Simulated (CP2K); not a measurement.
# Inner-shell spectrum of acetaldehyde

Wanted: line positions and strengths at the O K and C K edges of acetaldehyde.

Method: linear-response TDDFT with core-valence separation, all-electron GAPW, in CP2K 2026.2.

## (1) The starting structure

Bond lengths: C1–C2 1.498 Å, C2–O3 1.226 Å, C1–H4 1.092 Å, C1–H5 1.092 Å, C1–H6 1.093 Å, C2–H7 1.103 Å. Angles: C1–C2–O3 123.4°, C1–C2–H7 115.6°, O3–C2–H7 121.0°, C2–C1–H4 109.1°, C2–C1–H5 109.1°, C2–C1–H6 110.1°, H4–C1–H5 109.7°, H4–C1–H6 109.4°, H5–C1–H6 109.4°.

## (2) Geometry

The start structure is a rough guess, built from the bonding pattern.

run.inp

```
&GLOBAL
  PROJECT mol
  RUN_TYPE GEO_OPT
  PRINT_LEVEL LOW
  PREFERRED_DIAG_LIBRARY SCALAPACK
&END GLOBAL
&MOTION
  &GEO_OPT
    OPTIMIZER BFGS
    MAX_ITER 60
    MAX_FORCE 6.0E-4
    MAX_DR 6.0E-3
    RMS_DR 3.0E-3
  &END GEO_OPT
&END MOTION
&FORCE_EVAL
  &DFT
    BASIS_SET_FILE_NAME BASIS_MOLOPT_UZH
    POTENTIAL_FILE_NAME POTENTIAL_UZH
    CHARGE 0
    &MGRID
      CUTOFF 320
      REL_CUTOFF 40
    &END MGRID
    &SCF
      EPS_SCF 1.0E-6
      MAX_SCF 60
    &END SCF
    &XC
      &XC_FUNCTIONAL PBE
      &END XC_FUNCTIONAL
    &END XC
  &END DFT
  &SUBSYS
    &CELL
      ABC 10 10 10
      PERIODIC XYZ
    &END CELL
    &TOPOLOGY
      &CENTER_COORDINATES
      &END CENTER_COORDINATES
    &END TOPOLOGY
    &COORD
      C    -0.626200   -0.020800   -0.175900
      C     0.814000    0.033000    0.231200
      O     1.603400   -0.887400    0.046800
      H    -0.827900    0.786300   -0.884000
      H    -1.253100    0.102200    0.710300
      H    -0.847100   -0.981700   -0.647000
      H     1.136900    0.968400    0.718600
    &END COORD
    &KIND C
      BASIS_SET TZV2P-MOLOPT-PBE-GTH-q4
      POTENTIAL GTH-PBE-q4
    &END KIND
    &KIND O
      BASIS_SET TZV2P-MOLOPT-PBE-GTH-q6
      POTENTIAL GTH-PBE-q6
    &END KIND
    &KIND H
      BASIS_SET TZV2P-MOLOPT-PBE-GTH-q1
      POTENTIAL GTH-PBE-q1
    &END KIND
  &END SUBSYS
&END FORCE_EVAL
```

Launch:

```console
OMP_NUM_THREADS=2 cp2k.psmp -i run.inp -o run.out
```

Numbers of over 12 decimals in the logs are rounded to 6 here.

What it wrote:

```text
 [... set-up and first SCF ...]
    14 DIIS/Diag.  0.12E-05    0.4     0.00000064       -29.7657698580 -5.24E-12
  *** SCF run converged in    14 steps ***
  Electronic density on regular grids:        -18.0000001139       -0.0000001139
  Core density on regular grids:               17.9999999989       -0.0000000011
  Total charge density on r-space grids:       -0.0000001150
  Total charge density g-space grids:          -0.0000001150
  Overlap energy of the core charge distribution:               1.4408e-06
[...]
Total charge density on r-space grids:       -0.0000001019
  Total charge density g-space grids:          -0.0000001019
  Overlap energy of the core charge distribution:               1.25332e-06
  Self energy of the core charge distribution:                -73.830313
  Core Hamiltonian energy:                                     22.106791
  Hartree energy:                                              30.326165
  Exchange-correlation energy:                                 -8.369043
  Total energy:                                               -29.766399
 ENERGY| Total FORCE_EVAL ( QS ) energy [hartree]            -29.766399
```

Elapsed: 29 s, on 2 threads of Arm Neoverse V1, shared host; peak memory 0.58 GiB.

The optimisation converged. Bond lengths (Å): C1–C2 1.502, C2–O3 1.221, C–H 1.095 to 1.120.

## (3) O K edge, PBEh(45%), aug-cc-pVTZ

One atom of each bonding pattern is excited: O3 (bonded to C).

run.inp

```
&GLOBAL
  PROJECT mol
  RUN_TYPE ENERGY
  PRINT_LEVEL LOW
  PREFERRED_DIAG_LIBRARY SCALAPACK
&END GLOBAL
&FORCE_EVAL
  &DFT
    BASIS_SET_FILE_NAME EMSL_BASIS_SETS
    POTENTIAL_FILE_NAME POTENTIAL
    AUTO_BASIS RI_XAS MEDIUM
    CHARGE 0
    &MGRID
      CUTOFF 300
      REL_CUTOFF 50
      NGRIDS 5
    &END MGRID
    &QS
      METHOD GAPW
    &END QS
    &POISSON
      PERIODIC NONE
      PSOLVER WAVELET
    &END POISSON
    &SCF
      SCF_GUESS ATOMIC
      EPS_SCF 1.0E-07
      MAX_SCF 60
    &END SCF
    &XC
      &XC_FUNCTIONAL
        &HYB_GGA_XC_PBEH
          _BETA 0.45
        &END HYB_GGA_XC_PBEH
      &END XC_FUNCTIONAL
      &HF
        FRACTION 0.45
        &MEMORY
          MAX_MEMORY 3000
        &END MEMORY
      &END HF
    &END XC
    &XAS_TDP
      &DONOR_STATES
        DEFINE_EXCITED BY_INDEX
        ATOM_LIST 3
        STATE_TYPES 1s
        N_SEARCH 3
        LOCALIZE
      &END DONOR_STATES
      TAMM_DANCOFF T
      N_EXCITED 30
      GRID O 150 200
      &KERNEL
        RI_REGION 3
        &XC_FUNCTIONAL
          &HYB_GGA_XC_PBEH
            _BETA 0.45
          &END HYB_GGA_XC_PBEH
        &END XC_FUNCTIONAL
        &EXACT_EXCHANGE
          FRACTION 0.45
        &END EXACT_EXCHANGE
      &END KERNEL
    &END XAS_TDP
    &LOCALIZE
    &END LOCALIZE
  &END DFT
  &SUBSYS
    &CELL
      ABC 11 11 11
      PERIODIC NONE
    &END CELL
    &TOPOLOGY
      &CENTER_COORDINATES
      &END CENTER_COORDINATES
    &END TOPOLOGY
    &COORD
      C    -0.624165   -0.033161   -0.181071
      C     0.820344    0.019586    0.228484
      O     1.623480   -0.883918    0.054982
      H    -0.843383    0.797210   -0.870572
      H    -1.263311    0.121831    0.702362
      H    -0.860974   -0.991532   -0.655322
      H     1.148008    0.969984    0.721136
    &END COORD
    &KIND C
      BASIS_SET aug-cc-pVTZ
      POTENTIAL ALL
    &END KIND
    &KIND O
      BASIS_SET aug-cc-pVTZ
      POTENTIAL ALL
    &END KIND
    &KIND H
      BASIS_SET aug-cc-pVTZ
      POTENTIAL ALL
    &END KIND
  &END SUBSYS
&END FORCE_EVAL
```

What it wrote:

```text
[banner, memory and clock lines left out]
 [... set-up lines ...]
 [... banner ...]
 TOTAL NUMBERS AND MAXIMUM NUMBERS
  Total number of            - Atomic kinds:                                   3
                             - Atoms:                                          7
                             - Shell sets:                                    75
                             - Shells:                                        78
                             - Primitive Cartesian functions:                110
                             - Cartesian basis functions:                    265
                             - Spherical basis functions:                    230
  Maximum angular momentum of the orbital basis functions:                     3
 SCF PARAMETERS         Density guess:                                    ATOMIC
                        max_scf:                                              60
                        max_scf_history:                                       0
                        max_diis:                                              4
                        eps_scf:                                        1.00E-07
                        eps_scf_history:                                0.00E+00
                        eps_diis:                                       1.00E-01
                        eps_eigval:                                     1.00E-05
                        level_shift [a.u.]:                             0.000000
                        Mixing method:                           DIRECT_P_MIXING
                        No outer SCF
 Extrapolation method: initial_guess
 Number of electrons:                                                         24
 Number of occupied orbitals:                                                 12
 Number of molecular orbitals:                                                12
 Number of orbital functions:                                                230
 Number of independent orbital functions:                                    230
 SCF WAVEFUNCTION OPTIMIZATION
  Step     Update method      Time    Convergence         Total energy    Change
     1 P_Mix/Diag. 0.40E+00   20.3     0.28066197      -154.2009042755 -1.54E+02
     2 P_Mix/Diag. 0.40E+00    3.0     0.17293352      -153.9036799950  2.97E-01
     3 P_Mix/Diag. 0.40E+00    2.9     0.10757017      -153.7898953750  1.14E-01
     4 P_Mix/Diag. 0.40E+00    2.9     0.07003281      -153.7463220193  4.36E-02
     5 DIIS/Diag.  0.61E-02    2.9     0.04879167      -153.7293742640  1.69E-02
     6 DIIS/Diag.  0.79E-02    2.9     0.00784485      -153.7175178982  1.19E-02
     7 DIIS/Diag.  0.23E-01    2.9     0.01116785      -153.7166617865  8.56E-04
     8 DIIS/Diag.  0.13E-02    2.9     0.00111911      -153.7176311575 -9.69E-04
     9 DIIS/Diag.  0.51E-03    2.9     0.00025770      -153.7176354876 -4.33E-06
    10 DIIS/Diag.  0.15E-03    2.9     0.00003200      -153.7176359606 -4.73E-07
    11 DIIS/Diag.  0.98E-04    2.9     0.00001201      -153.7176359663 -5.69E-09
    12 DIIS/Diag.  0.26E-04    2.9     0.00000482      -153.7176359697 -3.46E-09
    13 DIIS/Diag.  0.94E-05    2.9     0.00000245      -153.7176359702 -4.21E-10
    14 DIIS/Diag.  0.16E-05    2.9     0.00000047      -153.7176359703 -9.58E-11
    15 DIIS/Diag.  0.20E-05    2.9     0.00000028      -153.7176359703 -5.97E-13
    16 DIIS/Diag.  0.66E-06    2.9     0.00000008      -153.7176359703 -8.81E-13
  *** SCF run converged in    16 steps ***
  Electronic density on regular grids:        -18.4324568808        5.5675431192
  Core density on regular grids:               24.0000000000       -0.0000000000
  Hard and soft densities (Lebedev):         -144.1010379170     -138.5334951657
  Total Rho_soft + Rho1_hard - Rho1_soft      -23.9999996321
  Total charge density (r-space):               0.0000003679
  Total Rho_soft + Rho0_soft (g-space):         0.0000002708
  Overlap energy of the core charge distribution:               4.0158e-06
  Self energy of the core charge distribution:               -136.777509
  Core Hamiltonian energy:                                    -19.220611
  Hartree energy:                                              46.424224
  Exchange-correlation energy:                                 -5.068130
  Hartree-Fock Exchange energy:                                -8.979769
  GAPW| Exc from hard and soft atomic rho1:                    -6.659164
  GAPW| local Eh = 1 center integrals:                        -23.436681
  Total energy:                                              -153.717636
  !===========================================================================!
  !                              XAS TDP                                      !
  !    Starting TDDFPT driven X-rays absorption spectroscopy calculations     !
  !===========================================================================!
  # Create and initialize the XAS_TDP environment
 LOCALIZE| The spread relative to a set of orbitals is computed
 LOCALIZE| Orbitals to be localized: Those with index between          1 and        3
 LOCALIZE| Spread defined by the Berry phase operator
 LOCALIZE| Optimal unitary transformation generated by Jacobi algorithm
  XAS_TDP| Reference calculation: Restricted Closed-Shell Kohn-Sham
  XAS_TDP| Tamm-Dancoff Approximation (TDA): On
  XAS_TDP| Transition Dipole Representation: VELOCITY
  XAS_TDP| EPS_PGF_XAS: 1.0E-05 (= EPS_PGF_ORB)
  XAS_TDP| EPS_FILTER: 1.0E-10
  XAS_TDP| Radial Grid(s) Info: Kind,  na,  nr
                                   O, 150, 200
  XAS_TDP| RI Region's Radius:  3.00 Ang
  XAS_TDP| XC Kernel Functional(s) used for the kernel:
 [... set-up lines ...]
  XAS_TDP| Exact Exchange Kernel: Yes
  EXACT_EXCHANGE| Scale: 0.450
  EXACT_EXCHANGE| Potential : Coulomb
  EXACT_EXCHANGE| EPS_SCREENING: 1.0E-08
  XAS_TDP| Overlap matrix occupation:  1.00
  # Localizing core orbitals for better identification
    Spread Functional     sum_in -w_i ln(|z_in|^2)    sum_in w_i(1-|z_in|^2)
                          sum_in w_i(1-|z_in|^2)/n
    Initial Spread (Berry) :                 0.2507737814        0.2504342643
                                             0.0834780881
    Localization by iterative Jacobi rotation
    Localization  for spin   1 converged in      1 iterations
    Spread Functional     sum_in -w_i ln(|z_in|^2)    sum_in w_i(1-|z_in|^2)
                          sum_in w_i(1-|z_in|^2)/n
    Total Spread (Berry) :                   0.2506902523        0.2503509858
                                             0.0834503286
  # Diagonalize localized MOs wrt the KS matrix in the subspace of each excited
    atom for better donor state identification.
  # Assign the relevant subset of the    3  lowest energy MOs to excited atoms
                    Associated    Associated        Distance to   MO spread (Ang^2)
  Spin  MO index    atom index     atom kind    MO center (Ang)   -w_i ln(|z_ij|^2)
     1         1             3             O          1.521E-04           1.499E-02
  # Integrating the xc kernel on the atomic grids ...
      Excited atom, natoms in RI_REGION:
                 3                    5
  # Computing the RI 3-center Coulomb integrals ...
  # Computing the RI 3-center Exchange integrals for batch    1(/   1) of 1 atoms of kind: O
  # Start of calculations for donor state of type 1s for atom   3 of kind O
    The following localized MO(s) have been associated with the donor state(s)
    based on the overlap with the components of a minimal STO basis:
                                             Spin   MO index     overlap(sum)
                                                1          1          1.00047
    The next best overlap for spin 1 is 0.00000 for MO with index    1
    Mulliken population analysis retricted to the associated MO(s) yields:
                                                  Spin  MO index     charge
                                                     1         1      1.001
    Calculations done:
    First singlet XAS excitation energy (eV):                526.005426
  !===========================================================================!
  !     End of TDDFPT driven X-rays absorption spectroscopy calculations      !
  !===========================================================================!
 ENERGY| Total FORCE_EVAL ( QS ) energy [hartree]           -153.717636
```

Run time: 72 s. Hardware: 2 threads; peak memory 2.7 GiB.

230 basis functions. The leading line of an atom is its first one with 35 % of the strongest within 2.5 eV of its lowest line over the strength cut. The first lines with a strength over 0.0015, states within 0.01 eV together:

```csv
atom,energy (eV),states,"strength, one atom"
O3 (bonded to C),526.00,1,0.0481
,532.64,1,0.0040
,533.57,1,0.0019
,534.53,1,0.0057
,534.82,1,0.0021
,535.33,1,0.0031
,535.65,1,0.0032
```

On this uncorrected scale the thresholds (GW2X ionisation energy less its shift, from the run below) lie at O3 532.8 eV; lines above them are discretised continuum.

Broadened with Gaussians of full width 0.5 eV, alike atoms added (oscillator strength per eV; rows of zeros left out):

```csv
E (eV),sum
525.50,0.005
525.75,0.044
526.00,0.090
526.25,0.046
526.50,0.006
531.00,0.002
531.25,0.002
531.50,0.001
531.75,0.002
532.00,0.003
532.25,0.003
532.50,0.006
532.75,0.007
533.00,0.004
533.25,0.004
533.50,0.007
533.75,0.008
534.00,0.005
534.25,0.006
534.50,0.013
534.75,0.011
535.00,0.006
535.25,0.008
535.50,0.011
535.75,0.010
536.00,0.008
536.25,0.005
536.50,0.009
536.75,0.009
537.00,0.003
537.25,0.001
537.50,0.003
537.75,0.011
538.00,0.011
538.25,0.007
538.50,0.014
538.75,0.014
539.00,0.014
539.25,0.018
539.50,0.009
```

## (4) GW2X correction, O K edge

Changed: GW2X switched on. The orbitals of the earlier run with this functional and basis are copied in, so most of the SCF is skipped.

run.inp, as its differences from that of step 3:

```diff
@@ -25,3 +25,3 @@
     &SCF
-      SCF_GUESS ATOMIC
+      SCF_GUESS RESTART
       EPS_SCF 1.0E-07
@@ -64,2 +64,4 @@
       &END KERNEL
+      &GW2X
+      &END GW2X
     &END XAS_TDP
```

What it wrote:

```text
 [... SCF ...]
 Total energy:                                              -153.717636
 [...]
  # Start of calculations for donor state of type 1s for atom   3 of kind O
    The following localized MO(s) have been associated with the donor state(s)
    based on the overlap with the components of a minimal STO basis:
                                             Spin   MO index     overlap(sum)
                                                1          1          1.00047
    The next best overlap for spin 1 is 0.00000 for MO with index    1
    Mulliken population analysis retricted to the associated MO(s) yields:
                                                  Spin  MO index     charge
                                                     1         1      1.001
    - GW2X correction for donor MO with spin  1 and MO index    1:
                             iteration                convergence (eV)
                                     1                       17.356828
                                     2                        5.694376
                                     3                        0.228838
                                     4                        0.000251
      Final GW2X shift for this donor MO (eV):   3.226726
    Calculations done:
    First singlet XAS excitation energy (eV):                529.232168
    Ionization potentials for XPS (GW2X):                    536.011625
  !===========================================================================!
  !     End of TDDFPT driven X-rays absorption spectroscopy calculations      !
  !===========================================================================!
 ENERGY| Total FORCE_EVAL ( QS ) energy [hartree]           -152.965616
```

Wall time 31 s (2 threads); peak memory 3 GiB.

The closing ENERGY line (-152.966 Ha) differs from the SCF total energy (-153.718 Ha); it is printed after the GW2X step and isn't used here.

Against PBEh(45%) in aug-cc-pVTZ, the leading line moves by +3.23 eV, to 529.23 eV.

```csv
atom,GW2X shift (eV),core ionisation energy (eV),leading line (eV),term value (eV)
O3,3.23,536.01,529.23,6.78
```

## (5) C K edge, PBEh(45%), aug-cc-pVTZ

One atom of each bonding pattern is excited: C1 (bonded to C and 3 H) and C2 (bonded to C, O and H).

run.inp, as its differences from that of step 4:

```diff
@@ -45,4 +45,4 @@
         DEFINE_EXCITED BY_INDEX
-        ATOM_LIST 3
-        STATE_TYPES 1s
+        ATOM_LIST 1 2
+        STATE_TYPES 1s 1s
         N_SEARCH 3
@@ -52,3 +52,3 @@
       N_EXCITED 30
-      GRID O 150 200
+      GRID C 150 200
       &KERNEL
@@ -64,4 +64,2 @@
       &END KERNEL
-      &GW2X
-      &END GW2X
     &END XAS_TDP
```

What it wrote:

```text
 [... SCF ...]
 Total energy:                                              -153.717636
 [...]
  # Start of calculations for donor state of type 1s for atom   1 of kind C
    The following localized MO(s) have been associated with the donor state(s)
    based on the overlap with the components of a minimal STO basis:
                                             Spin   MO index     overlap(sum)
                                                1          3          1.00094
[...]
Mulliken population analysis retricted to the associated MO(s) yields:
                                                  Spin  MO index     charge
                                                     1         2      1.009
    Calculations done:
    First singlet XAS excitation energy (eV):                281.329585
  !===========================================================================!
  !     End of TDDFPT driven X-rays absorption spectroscopy calculations      !
  !===========================================================================!
 ENERGY| Total FORCE_EVAL ( QS ) energy [hartree]           -153.717636
```

Run time: 35 s. Hardware: 2 threads; peak memory 2.8 GiB.

230 basis functions. The leading line of an atom is its first one with 35 % of the strongest within 2.5 eV of its lowest line over the strength cut. The first lines with a strength over 0.0015, states within 0.01 eV together:

```csv
atom,energy (eV),states,"strength, one atom"
C1 (bonded to C and 3 H),283.68,1,0.0091
,284.45,1,0.0265
,284.57,1,0.0149
,285.09,1,0.0101
,285.58,1,0.0031
,285.95,1,0.0028
,286.14,1,0.0065
"C2 (bonded to C, O and H)",281.33,1,0.0721
,286.20,1,0.0150
,287.06,1,0.0025
,287.72,1,0.0022
,288.42,1,0.0073
,288.79,2,0.0123
,289.40,1,0.0017
```

On this uncorrected scale the thresholds (GW2X ionisation energy less its shift, from the run below) lie at C1 286.1 and C2 288.5 eV; lines above them are discretised continuum.

Broadened with Gaussians of full width 0.5 eV, alike atoms added (oscillator strength per eV; rows of zeros left out):

```csv
E (eV),sum,C1,C2
280.75,0.003,0.000,0.003
281.00,0.041,0.000,0.041
281.25,0.125,0.000,0.125
281.50,0.098,0.000,0.098
281.75,0.020,0.000,0.020
282.00,0.001,0.000,0.001
283.25,0.002,0.002,0.000
283.50,0.012,0.012,0.000
283.75,0.016,0.016,0.000
284.00,0.012,0.012,0.000
284.25,0.041,0.041,0.000
284.50,0.075,0.075,0.000
284.75,0.044,0.044,0.000
285.00,0.023,0.023,0.000
285.25,0.017,0.017,0.000
285.50,0.009,0.009,0.000
285.75,0.013,0.010,0.003
286.00,0.034,0.016,0.018
286.25,0.046,0.018,0.027
286.50,0.039,0.028,0.011
286.75,0.044,0.041,0.003
287.00,0.041,0.037,0.005
287.25,0.027,0.022,0.005
287.50,0.012,0.007,0.005
287.75,0.019,0.013,0.005
288.00,0.029,0.024,0.005
288.25,0.025,0.013,0.013
288.50,0.025,0.003,0.022
288.75,0.028,0.001,0.027
289.00,0.019,0.002,0.017
289.25,0.010,0.003,0.008
289.50,0.007,0.002,0.004
289.75,0.006,0.005,0.002
290.00,0.014,0.010,0.004
290.25,0.033,0.013,0.021
290.50,0.072,0.033,0.039
290.75,0.086,0.056,0.031
291.00,0.060,0.038,0.021
291.25,0.029,0.012,0.017
291.50,0.024,0.009,0.015
291.75,0.030,0.022,0.008
292.00,0.038,0.034,0.004
```

(Continued in part 2 of 3.)

[Banner, clock and machine lines of the logs are left out without a mark of their own.]

[Logs are printed without paths, hosts, clocks, repeated set-up lines and the standing remarks that a program may print on its own settings, such as how far it seeks lower states.]

[Hosts, paths, dates, database ids (printed as entryN), source tags and the programs' standing remarks are cut or masked in the printed files.]
